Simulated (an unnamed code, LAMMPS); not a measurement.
# A ladder of settings on rapidly quenched Fe77P23 (at. %) (66 atoms), part 2 of 3

Aim: see how far forces, energy and pressure of rapidly quenched Fe77P23 (at. %) (66 atoms) move when the settings change, and what each change costs. A setting counts as converged where the r.m.s. difference of forces stays under 1 % of the r.m.s. force.

unnamed code; Kohn-Sham DFT, PBE, PAW (set soft_2), plane waves.

The cell: 51 Fe and 15 P. The quench rate of 300 K/ps far exceeds what a furnace or splat quench reaches. The network of bonds at the start is that of the classical potential that made the cell.

So far. Step 3 (Plane-wave single point): The r.m.s. force component of 0.62 eV/Å and the pressure of -4.8 GPa set the scale for the differences below.

### Step 4. Cutoff 250 eV

The basis is cut, and this run measures the price in accuracy. It goes from 420 to 250 eV.

Contents of input.yaml:

```yaml
crystal:
  lattice:
    - [9.69943, 0.0, 0.0]
    - [0.0, 9.69943, 0.0]
    - [0.0, 0.0, 9.69943]
  atoms:
    [... the 66 atom lines of step 3 ...]
magnetization:
  spin_polarized: true
kpoints:
  mp_grid: { grid: [2, 2, 2] }
hamiltonian:
  xc: pbe
scf:
  occupations: { method: fermi_dirac, width: 0.1 }
  lower_state_search: "off"
output:
  forces: true
  stress: true
  populations: true
  dos:
    method: { smearing: { sigma: 0.15 } }
    de: 0.1
    projected: { site_lists: { Fe: [Fe], P: [P] } }
  eigenvalues: true
basis:
  ecutwfc: "250 eV"
```

Command:

```console
$ dft run input.yaml --threads 8 --pin off --max-ram 15872MiB --backend cpu --events-out ev --progress --plain --runs-dir out
```

Numbers of over 12 decimals in the logs are rounded to 6 here.

Output:

```text
Warning: basis.ecutwfc = 250 eV is below the records' recommended 420 eV, and the density's cutoff is lower with it unless basis.ecutrho_ratio is high enough to keep the records' density cutoff: compare with a run at a higher cutoff
[...]
Crystal: 66 atoms, lattice volume = 912.512 Å³
Basis set: ecut = 250 eV, 8217 PW (Γ), exchange–correlation on 108×108×108 points (8 copies of the dense FFT grid, shifted against one another)
Bands: 602, of which v1, the nominal top of the filled ones, is band 446 counted from 1 (445 counted from 0)
Symmetry: 1 space group operations
[...]
k-points: 8
[...]
Starting moments: Σ|m| = 112.2 μB on 51 of 66 sites
[...]
SCF iter   1: F=—  HF=-239706.127065 eV  |F-HF|=—  |Δ(HF+E_count)|=         —  Δρ=7.75e-2 (↑4.23e-2 ↓7.75e-2)  dr2=5.52e2  dr2_m=7.30e0  M=101.828 μB ∫|m|=106.393 μB  β_m=0.30  ethr=3.10e-3  ⟨swp⟩=5.1  Hψ=33289  notcnv=0  defer=594
[...]
SCF iter  15: F=—  HF=-239677.777390 eV  |F-HF|=—  |Δ(HF+E_count)|=   1.04e-4  Δρ=1.52e-3 (↑1.50e-3 ↓1.52e-3)  dr2=3.68e-2  dr2_m=1.33e-2  M=114.255 μB ∫|m|=124.332 μB  β_m=0.30  ethr=7.05e-6  ⟨swp⟩=1.1  Hψ=9014  notcnv=0  defer=966
[...]
spin-set hold released at iteration 15 (site moments' squared step at or under half its running peak, from the soft ceiling on): the magnetisation degrees of freedom join the quasi-Newton model from the next iteration; the mixer history was flushed
SCF iter  16: F=—  HF=-239677.810974 eV  |F-HF|=—  |Δ(HF+E_count)|=   3.36e-2  Δρ=2.41e-3 (↑1.65e-3 ↓2.41e-3)  dr2=1.08e-1  dr2_m=1.87e-2  M=114.436 μB ∫|m|=124.539 μB  β_m=0.54  ethr=4.12e-6  ⟨swp⟩=1.9  Hψ=12859  notcnv=0  defer=966
[...]
SCF iter  40: F=-239677.865001 eV  HF=-239677.865001 eV  |F-HF|=2.94e-8  |Δ(HF+E_count)|=  7.86e-10  Δρ=1.74e-6 (↑9.95e-7 ↓1.74e-6)  dr2=6.94e-8  dr2_m=1.12e-8  M=116.068 μB ∫|m|=126.412 μB  ethr=1.12e-11  ⟨swp⟩=9.2  Hψ=33247  notcnv=0
SCF 1 converged in 40 iterations: F = -239677.865001 eV  dr2 = 6.94e-8
[...]
SCF converged after 40 iterations
Magnetization: 116.0684 μB (503.5342 up, 387.4658 down)
Absolute magnetization: 126.4245 μB (∫|ρ↑−ρ↓|, with the PAW one-centre terms)
[...]
Per-site moments (μB) at R_I (Å): [(2.393346, 0.923249), (1.835071, 0.919143), (2.249220, 0.911887), (2.603742, 0.991019), (2.361776, 0.957545), (2.519953, [...]
Free energy (F): -239677.865001 eV
[...]
Internal energy: -239675.664329 eV  (E = F + TS)
E sigma→0 (E₀):  -239676.764665 eV
Entropy (-TS):   -2.200672 eV (-33.344 meV/atom)
Fermi energy:    13.808112 eV
[...]
--- Forces (eV/Å), atoms counted from 1 ---
  atom   1  Fe     0.01496218    -0.14321966     1.15542879
  atom   2  Fe     0.13951086    -1.47578209     0.12832373
  atom   3  Fe     0.31561392     1.26575237     0.34441332
  atom   4  Fe     0.11728290     0.04357336     0.76566237
  atom   5  Fe    -0.23831917    -0.99255036    -0.79173552
  atom   6  Fe     0.27111127     1.15125551     0.62133098
  atom   7  Fe    -1.28426780    -0.22135815     0.00556089
  atom   8  Fe     0.24773346    -1.13274396    -0.82803954
  atom   9  Fe     0.31033676    -1.20832727     1.14026588
  atom  10  Fe    -0.53819362     1.21709488    -1.11406474
  atom  11  Fe    -0.44692313     1.03526785     0.83232232
  atom  12  Fe     0.25717424     0.92128030     0.15688403
  atom  13  Fe     0.65918961     0.31174402    -1.05496876
  atom  14  Fe     0.40442157    -1.47317131     0.53802595
[...]
atom  65  P     -0.59870371     0.63662831     0.51061608
  atom  66  P     -0.11041773    -0.58831641     0.05960279
  max |Σ_I F_I| component: 3.63e-5 eV/Å
--- Stress (GPa, compression-positive) ---
        7.630065      -0.373647      -1.309965
       -0.373647       5.670347      -0.004436
       -1.309964      -0.004436       6.137999
  P = ⅓ Tr σ = 6.4795 GPa (64.795 kbar)
--- Band table (eV; the first three rows and the last of 16) ---
[...]
--- Löwdin populations: 66 sites ---
  site symbol       q [e]    m [muB]
     0     Fe     15.7086     2.4569
     1     Fe     15.7856     1.8627
     2     Fe     15.7890     2.3128
[...]
65      P      5.3786    -0.1128
  spilling = 0.010309 (of n_electrons = 891.000000)
```

It took 3.7 min on 8 threads of Arm Neoverse V2, shared host; peak memory 9.2 GiB.

The program notes that the cutoff lies under the one recommended for these potentials.

Forces differ from the reference by 310 meV/Å r.m.s., 50 % of their size; the energy by +2307 meV/atom and the pressure by +11 GPa. The magnetic state differs (moment 116.1 against 106.9 μB, single sites by up to 0.4 μB), so this needn't be the setting's effect alone.

### Step 5. Γ point alone

Γ alone is the cheapest sampling; it is sound only if the cell is large enough.

input.yaml, the sections that differ from step 4:

```yaml
kpoints:
  mp_grid: { grid: [1, 1, 1] }
output:
  forces: true
  stress: true
  populations: true
  dos:
    method: { smearing: { sigma: 0.08 } }
    de: 0.1
    projected: { site_lists: { Fe: [Fe], P: [P] } }
  eigenvalues: true
# crystal, magnetization, hamiltonian, scf: as in step 4
# basis: removed
```

Output:

```text
[...]
Crystal: 66 atoms, lattice volume = 912.512 Å³
Basis set: ecut = 420 eV, 17845 PW (Γ), exchange–correlation on 144×144×144 points (8 copies of the dense FFT grid, shifted against one another)
Bands: 602, of which v1, the nominal top of the filled ones, is band 446 counted from 1 (445 counted from 0)
Symmetry: 1 space group operations
[...]
k-points: 1
[...]
Starting moments: Σ|m| = 112.2 μB on 51 of 66 sites
[...]
SCF iter   1: F=—  HF=-239855.317061 eV  |F-HF|=—  |Δ(HF+E_count)|=         —  Δρ=7.76e-2 (↑3.89e-2 ↓7.76e-2)  dr2=5.99e2  dr2_m=7.59e0  M=98.371 μB ∫|m|=103.334 μB  β_m=0.30  ethr=3.10e-3  ⟨swp⟩=5.5  Hψ=4300  notcnv=0  defer=47
[...]
SCF iter  47: F=-239829.920284 eV  HF=-239829.920284 eV  |F-HF|=6.95e-8  |Δ(HF+E_count)|=   2.42e-9  Δρ=1.85e-6 (↑1.05e-6 ↓1.85e-6)  dr2=7.12e-8  dr2_m=6.66e-9  M=106.168 μB ∫|m|=115.649 μB  ethr=1.12e-11  ⟨swp⟩=10.0  Hψ=3988  notcnv=0
SCF 1 converged in 47 iterations: F = -239829.920284 eV  dr2 = 7.12e-8
[...]
SCF converged after 47 iterations
Magnetization: 106.1682 μB (498.5841 up, 392.4159 down)
Absolute magnetization: 115.6636 μB (∫|ρ↑−ρ↓|, with the PAW one-centre terms)
[...]
Per-site moments (μB) at R_I (Å): [(2.171105, 0.923249), (1.487516, 0.919143), (2.054640, 0.911887), (2.541295, 0.991019), (2.303254, 0.957545), [...]
Free energy (F): -239829.920284 eV
[...]
Internal energy: -239827.585880 eV  (E = F + TS)
E sigma→0 (E₀):  -239828.753082 eV
Entropy (-TS):   -2.334404 eV (-35.370 meV/atom)
Fermi energy:    13.883027 eV
[...]
--- Forces (eV/Å), atoms counted from 1 ---
  atom   1  Fe     0.23663255     0.13329607     0.32680582
  atom   2  Fe     0.02001953    -1.09364026     0.30360345
  atom   3  Fe    -0.09263066     1.16884446     0.80502026
  atom   4  Fe     0.17836774     0.35357984     0.38504656
  atom   5  Fe    -0.17651528    -0.51065096    -0.18862529
  atom   6  Fe     0.20080481     0.82183022     0.40125611
  atom   7  Fe    -0.76378445    -0.24487845     0.06166797
  atom   8  Fe     0.81917522    -1.00733545    -0.51830920
  atom   9  Fe    -0.11114980    -0.87731214     0.90206933
  atom  10  Fe    -0.45953104     0.76500427    -0.61033748
  atom  11  Fe    -0.53453118     0.71611402     0.12416530
  atom  12  Fe     0.17930110     0.40418888     0.02589377
  atom  13  Fe     0.24254562    -0.25992389    -0.79639637
  atom  14  Fe     0.47653754    -1.06803793     0.57293125
[...]
atom  65  P     -0.45097238     0.91074441     0.65094189
  atom  66  P     -0.06334769    -0.78824478     0.22540439
  max |Σ_I F_I| component: 6.96e-5 eV/Å
--- Stress (GPa, compression-positive) ---
       -3.997230      -0.173942      -1.507234
       -0.173942      -5.609863      -0.256239
       -1.507233      -0.256239      -5.204625
  P = ⅓ Tr σ = -4.9372 GPa (-49.372 kbar)
--- Band table (eV) ---
[...]
--- Löwdin populations: 66 sites ---
  site symbol       q [e]    m [muB]
     0     Fe     15.6839     2.2523
     1     Fe     15.7519     1.5268
     2     Fe     15.7460     2.1343
[...]
65      P      5.3692    -0.1156
  spilling = 0.012141 (of n_electrons = 891.000000)
```

Wall time 65 s (8 threads); peak memory 2.8 GiB.

Forces differ from the reference by 82 meV/Å r.m.s., 13 % of their size, far over a tolerance of 1 %; the energy by +2.9 meV/atom and the pressure by -0.13 GPa. The setting is coarser than the default on purpose.

### Step 6. Functional LDA

LDA has no gradient correction and tends to overbind.

This step: Kohn-Sham DFT, LDA, PAW (set soft_2), plane waves (unnamed code).

input.yaml, as its differences from that of step 5:

```diff
@@ -10,5 +10,5 @@
 kpoints:
-  mp_grid: { grid: [1, 1, 1] }
+  mp_grid: { grid: [2, 2, 2] }
 hamiltonian:
-  xc: pbe
+  xc: lda
 scf:
```

Output:

```text
[...]
Crystal: 66 atoms, lattice volume = 912.512 Å³
Basis set: ecut = 420 eV, 17845 PW (Γ)
Bands: 602, of which v1, the nominal top of the filled ones, is band 446 counted from 1 (445 counted from 0)
Symmetry: 1 space group operations
[...]
k-points: 8
[...]
Starting moments: Σ|m| = 112.2 μB on 51 of 66 sites
[...]
SCF iter   1: F=—  HF=-236325.750897 eV  |F-HF|=—  |Δ(HF+E_count)|=         —  Δρ=7.61e-2 (↑3.84e-2 ↓7.61e-2)  dr2=6.16e2  dr2_m=7.28e0  M=97.260 μB ∫|m|=101.609 μB  β_m=0.30  ethr=3.10e-3  ⟨swp⟩=5.5  Hψ=34640  notcnv=0  defer=391
[...]
SCF iter   3: F=—  HF=-236315.621445 eV  |F-HF|=—  |Δ(HF+E_count)|=    8.25e0  Δρ=9.34e-2 (↑5.94e-2 ↓9.34e-2)  dr2=6.06e2  dr2_m=4.33e0  M=92.733 μB ∫|m|=98.038 μB  β_m=0.30  ethr=3.10e-3  ⟨swp⟩=3.2  Hψ=19283  notcnv=0  defer=1027
[...]
SCF iter  15: F=—  HF=-236293.036514 eV  |F-HF|=—  |Δ(HF+E_count)|=   7.73e-3  Δρ=3.39e-3 (↑3.05e-3 ↓3.39e-3)  dr2=1.94e-1  dr2_m=5.48e-2  M=94.576 μB ∫|m|=101.159 μB  β_m=0.30  ethr=9.52e-6  ⟨swp⟩=1.1  Hψ=8641  notcnv=0  defer=989
[...]
SCF iter  17: F=—  HF=-236293.038197 eV  |F-HF|=—  |Δ(HF+E_count)|=   2.74e-2  Δρ=3.11e-3 (↑2.78e-3 ↓3.11e-3)  dr2=1.54e-1  dr2_m=4.72e-2  M=94.692 μB ∫|m|=101.295 μB  β_m=0.08  ethr=9.52e-6  ⟨swp⟩=2.0  Hψ=15923  notcnv=0  defer=989
[...]
SCF iter  55: F=—  HF=-236293.050770 eV  |F-HF|=—  |Δ(HF+E_count)|=   4.71e-9  Δρ=2.60e-6 (↑1.94e-6 ↓2.60e-6)  dr2=2.51e-7  dr2_m=7.02e-9  M=95.711 μB ∫|m|=102.464 μB  β_m=0.22  ethr=2.38e-11  ⟨swp⟩=1.2  Hψ=8658  notcnv=0  defer=981
SCF iter  56: F=-236293.050770 eV  HF=-236293.050770 eV  |F-HF|=1.32e-8  |Δ(HF+E_count)|=   6.69e-9  Δρ=9.95e-7 (↑5.87e-7 ↓9.95e-7)  dr2=1.78e-8  dr2_m=3.00e-9  M=95.711 μB ∫|m|=102.464 μB  ethr=1.12e-11  ⟨swp⟩=9.0  Hψ=34085  notcnv=0
SCF 1 converged in 56 iterations: F = -236293.050770 eV  dr2 = 1.78e-8
[...]
SCF converged after 56 iterations
Magnetization: 95.7107 μB (493.3553 up, 397.6447 down)
Absolute magnetization: 102.4720 μB (∫|ρ↑−ρ↓|, with the PAW one-centre terms)
[...]
Per-site moments (μB) at R_I (Å): [(2.050531, 0.923249), (1.284810, 0.919143), (1.788046, 0.911887), (2.365059, 0.991019), (2.086959, 0.957545), [...]
Free energy (F): -236293.050770 eV
[...]
Internal energy: -236290.279014 eV  (E = F + TS)
E sigma→0 (E₀):  -236291.664892 eV
Entropy (-TS):   -2.771756 eV (-41.996 meV/atom)
Fermi energy:    13.495489 eV
[...]
Σ components = -236293.050770   (vs F -236293.050770, Δ=0.00e0)
--- Forces (eV/Å), atoms counted from 1 ---
  atom   1  Fe     0.07432531     0.44202081     0.24893452
  atom   2  Fe     0.05221681    -0.78431791     0.26619961
  atom   3  Fe    -0.05463282     1.05649606     0.48207398
  atom   4  Fe     0.07353174     0.17937781     0.21723154
[...]
atom  66  P      0.17279454    -1.13060549     0.58953613
  max |Σ_I F_I| component: 2.66e-5 eV/Å
--- Stress (GPa, compression-positive) ---
      -17.782332      -0.421638      -1.159050
       -0.421638     -20.103256      -0.369240
       -1.159051      -0.369240     -19.812851
  P = ⅓ Tr σ = -19.2328 GPa (-192.328 kbar)
--- Band table (eV; the first three rows and the last of 16) ---
[...]
--- Löwdin populations: 66 sites ---
  site symbol       q [e]    m [muB]
     0     Fe     15.7076     2.1533
     1     Fe     15.7695     1.3271
     2     Fe     15.7696     1.8712
[...]
65      P      5.3099    -0.1159
  spilling = 0.011687 (of n_electrons = 891.000000)
```

It took 9.6 min on 8 threads; peak memory 11 GiB.

Forces differ from the reference by 238 meV/Å r.m.s., 38 % of their size; the pressure by -14 GPa. The magnetic state differs (moment 95.7 against 106.9 μB, single sites by up to 0.5 μB), so this needn't be the setting's effect alone.

### Step 7. Support functions medium

The cell is solved in localised support functions. The level medium gives here a grid of 48×48×48 points and a radius of 3.67 Å.

This step: Kohn-Sham DFT, PBE, PAW (set soft_2), localised support functions (medium) (unnamed code).

input.yaml, the sections that differ from step 6:

```yaml
hamiltonian:
  xc: pbe
scf:
  occupations: { method: fermi_dirac, width: 0.1 }
  eigensolver: { kind: { support_functions: { accuracy: medium } } }
  max_iter: 150
  lower_state_search: "off"
output:
  forces: true
  stress: true
# crystal, magnetization, kpoints: as in step 6
```

Output:

```text
Warning: scf.eigensolver.kind.support_functions: disabling space-group detection — the functions' gradient is summed over unrotated k-points, so no spatial operation reduces the k-mesh or symmetrises the density; time reversal is kept, so that k and −k are solved as one point where they differ and the mesh holds both, and exact exchange and, on two spinor components, a DFT+U term hold to it where the run has them: [...]
settings of this run that can trade accuracy for cost: scf.eigensolver.kind.support_functions [...]
no check for spin states of lower energy is made in this run (scf.lower_state_search: off)
[...]
Crystal: 66 atoms, lattice volume = 912.512 Å³
Basis set: ecut = 420 eV, 17845 PW (Γ), exchange–correlation on 144×144×144 points (8 copies of the dense FFT grid, shifted against one another)
Bands: 602, of which v1, the nominal top of the filled ones, is band 446 counted from 1 (445 counted from 0)
Symmetry: 1 space group operations
k-points: 8
[...]
Starting moments: Σ|m| = 112.2 μB on 51 of 66 sites
Other spin states: not tried
[...]
Eigensolver: Support functions (medium, 48×48×48 points, laid for a spacing of at most 0.228497 Å, radius 3.667370 Å, up to 3.682891 Å in less dense regions, 2 species' potentials softened for the grid, 2 wholly corrected for its errors in the mean over positions, 2 with the egg-box correction, energy correction by stochastic trace)
[...]
SCF iter   1: F=—  HF=-239831.668569 eV  |F-HF|=—  |Δ(HF+E_count)|=         —  Δρ=7.91e-2 (↑4.30e-2 ↓7.91e-2)  dr2=6.11e2  dr2_m=7.80e0  M=99.504 μB ∫|m|=104.102 μB  β_m=0.30  ethr=1.00e-1
[...]
SCF iter   2: F=—  HF=-239854.388084 eV  |F-HF|=—  |Δ(HF+E_count)|=    2.27e1  Δρ=1.16e-1 (↑1.03e-1 ↓1.16e-1)  dr2=4.23e2  dr2_m=1.49e1  M=84.583 μB ∫|m|=89.872 μB  β_m=0.30  ethr=6.86e-2
[...]
SCF iter  12: F=—  HF=-239829.963950 eV  |F-HF|=—  |Δ(HF+E_count)|=   2.70e-4  Δρ=1.17e-2 (↑1.04e-2 ↓1.17e-2)  dr2=2.39e0  dr2_m=7.41e-1  M=100.900 μB ∫|m|=109.474 μB  β_m=1.20  ethr=5.22e-4
[...]
SCF iter  14: F=—  HF=-239829.937344 eV  |F-HF|=—  |Δ(HF+E_count)|=   5.98e-2  Δρ=4.81e-3 (↑4.57e-3 ↓4.81e-3)  dr2=1.44e0  dr2_m=3.04e-2  M=102.221 μB ∫|m|=111.371 μB  β_m=1.20  ethr=2.68e-4  κ⁻¹=1.6e-2(r=2)
[...]
SCF iter  43: F=—  HF=-239830.266794 eV  |F-HF|=—  |Δ(HF+E_count)|=   1.12e-3  Δρ=6.88e-6 (↑5.34e-6 ↓6.88e-6)  dr2=1.41e-6  dr2_m=7.79e-8  M=106.990 μB ∫|m|=116.690 μB  β_m=1.20  ethr=3.92e-10  κ⁻¹=8.4e-3(r=8)
SCF iter  44: F=-239830.267833 eV  HF=-239830.267834 eV  |F-HF|=5.36e-7  |Δ(HF+E_count)|=   1.04e-3  Δρ=6.18e-6 (↑4.27e-6 ↓6.18e-6)  dr2=1.06e-6  dr2_m=5.13e-8  M=106.990 μB ∫|m|=116.689 μB  ethr=1.58e-10
SCF 1 converged in 44 iterations: F = -239830.315143 eV  dr2 = 1.06e-6
[...]
this state was not tested for a lower state beside it, because the mixer in use, unlike msr1, does not test its closes by its own steps (another_mixer; see scf.mixing.algorithm and scf.lower_state_search)
SCF converged after 44 iterations
Magnetization: 106.9904 μB (498.9952 up, 392.0048 down)
Absolute magnetization: 116.7023 μB (∫|ρ↑−ρ↓|, with the PAW one-centre terms)
[...]
Per-site moments (μB) at R_I (Å): [(2.265434, 0.923249), (1.594029, 0.919143), (2.024664, 0.911887), (2.519263, 0.991019), (2.290541, 0.957545), [...]
Free energy (F): -239830.315143 eV
[...]
Internal energy: -239827.979488 eV  (E = F + TS)
E sigma→0 (E₀):  -239829.147316 eV
Entropy (-TS):   -2.335655 eV (-35.389 meV/atom)
Fermi energy:    13.888286 eV
[...]
Σ components = -239830.315143   (vs F -239830.315143, Δ=0.00e0)
--- Forces (eV/Å), atoms counted from 1 ---
  atom   1  Fe     0.13075080     0.22819668     0.45579531
  atom   2  Fe     0.21580029    -1.13190424     0.43723029
  atom   3  Fe    -0.09345038     1.21453165     0.76940608
  atom   4  Fe     0.07963304     0.24711280     0.38756965
[...]
atom  66  P      0.02388892    -0.84309392     0.26152053
  max |Σ_I F_I| component: 4.11e-3 eV/Å
--- Stress (GPa, compression-positive) ---
       -3.431792      -0.213591      -1.478257
       -0.213590      -5.632835      -0.163049
       -1.478257      -0.163048      -5.302957
  P = ⅓ Tr σ = -4.7892 GPa (-47.892 kbar)
--- Band table (eV; the first three rows and the last of 16) ---
[...]
guard bands above this table: 82 of the run's 602 bands (output.publish_guard_bands: true publishes all)
[...]
```

Wall time 8.9 min (8 threads); peak memory 3.3 GiB; 69 min of CPU time.

The program notes that the band table was not solved further than the SCF left it, the stability of the SCF solution was not settled and it switched symmetry off.

Keys that differ from the reference: support_functions.accuracy = "medium" and scf.max_iter = 150.

Forces differ from the reference by 1.1 meV/Å r.m.s., 0.18 % of their size, well within a tolerance of 1 %; the energy by -3.0 meV/atom and the pressure by +0.021 GPa.

### Step 8. What each setting buys

Each row is set against the plane-wave reference (Kohn-Sham DFT, PBE, PAW (set soft_2), plane waves; r.m.s. force component 0.621 eV/Å). Energies are set beside the reference only for runs with its functional, potentials and electron count. The program adds a Pulay correction for the finite basis to its stress, so pressure follows the cutoff otherwise than in a code without one. Times are for 8 threads of Arm Neoverse V2, shared host. The reference's time includes the DOS, ELF and grids, which some other runs skip.

| run | Δ force, r.m.s. (meV/Å) | share of r.m.s. force (%) | Δ energy (meV/atom) | Δ pressure (GPa) | cycles | time | host memory (GiB) | moment (μB) |
| --- | --- | --- | --- | --- | --- | --- | --- | --- |
| reference | - | - | - | - | 45 | 9.1 min | 10 | 106.9 |
| cutoff 250 eV † | 310 | 50.0 | 2307 | 11.3 | 40 | 3.7 min | 9.2 | 116.1 |
| Γ point alone | 82.3 | 13.3 | 2.95 | -0.127 | 47 | 65 s | 2.8 | 106.2 |
| functional LDA † | 238 | 38.3 | - | -14.4 | 56 | 9.6 min | 11 | 95.7 |
| support functions medium | 1.12 | 0.180 | -3.04 | 0.021 | 44 | 8.9 min | 3.3 | 107.0 |

† The run ended on another magnetic state or by a fallback minimiser, so its differences needn't be the setting's alone.

[end of part 2 of 3]

[Logs are printed without paths, hosts, clocks, repeated set-up lines and the standing remarks that a program may print on its own settings, such as how far it seeks lower states.]

[Hosts, paths, dates, database ids (printed as entryN), source tags and the programs' standing remarks are cut or masked in the printed files.]
